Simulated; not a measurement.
Records of electronic-structure calculations.

```
Stack of 2H-MoSe2 under Hf2CF2 MXene, shifted by a third of the diagonal in a pe
1.0
     3.26977    0.00000    0.00000
    -1.63488    2.83170    0.00000
     0.00000    0.00000   29.33583
Se Mo F Hf C
2 1 2 2 1
Direct
  0.33333 0.66667 0.30679
  0.33333 0.66667 0.42113
  0.00000 0.00000 0.36401
  0.66667 0.33333 0.51988
  0.00000 0.00000 0.69321
  0.00000 0.00000 0.56556
  0.66667 0.33333 0.64723
  0.33333 0.66667 0.60640
# method: plane-wave DFT, PBE-D4, built-in PAW (and 2 further levels or steps)
# program: unnamed code
# settings of one run: cutoff 420 eV, 18×18×1 k-mesh, Fermi-Dirac occupations, smearing width 0.02585 eV, 2 layers
# cost: 11 runs, 34 min in all on 4 threads of Arm Neoverse N1, shared host (the runs of this entry)
# notes: This run has no spin polarisation, although Mo can carry a moment. The program’s warnings: xc potential rough in thin density. There is no gap over 0.03 eV, with or without the field. The main runs have no spin polarisation; a magnetic state could lie lower and would change these results. Spin-orbit coupling is left out, which matters for the bands of elements this heavy. The MXene’s terminations sit over the metal atoms of its far layer; the site over carbon or nitrogen, which some compounds prefer, was not run.
# gap without field: none
# work function, upper face: 3.59 eV
# step between the vacuum levels: -0.175 eV
# equivalent conductor thickness, atoms held: 12.3 Å
# equivalent conductor thickness, atoms relaxed: 12.1 Å
```

[Logs are printed without paths, hosts, clocks, repeated set-up lines and the standing remarks that a program may print on its own settings, such as how far it seeks lower states.]

[Hosts, paths, dates, database ids (printed as entryN), source tags and the programs' standing remarks are cut or masked in the printed files.]

[Maps of the electrostatic potential energy from the program leave out the sawtooth potential of an applied field or a dipole correction, so their vacuum need not be flat; planar profiles and work functions include it.]
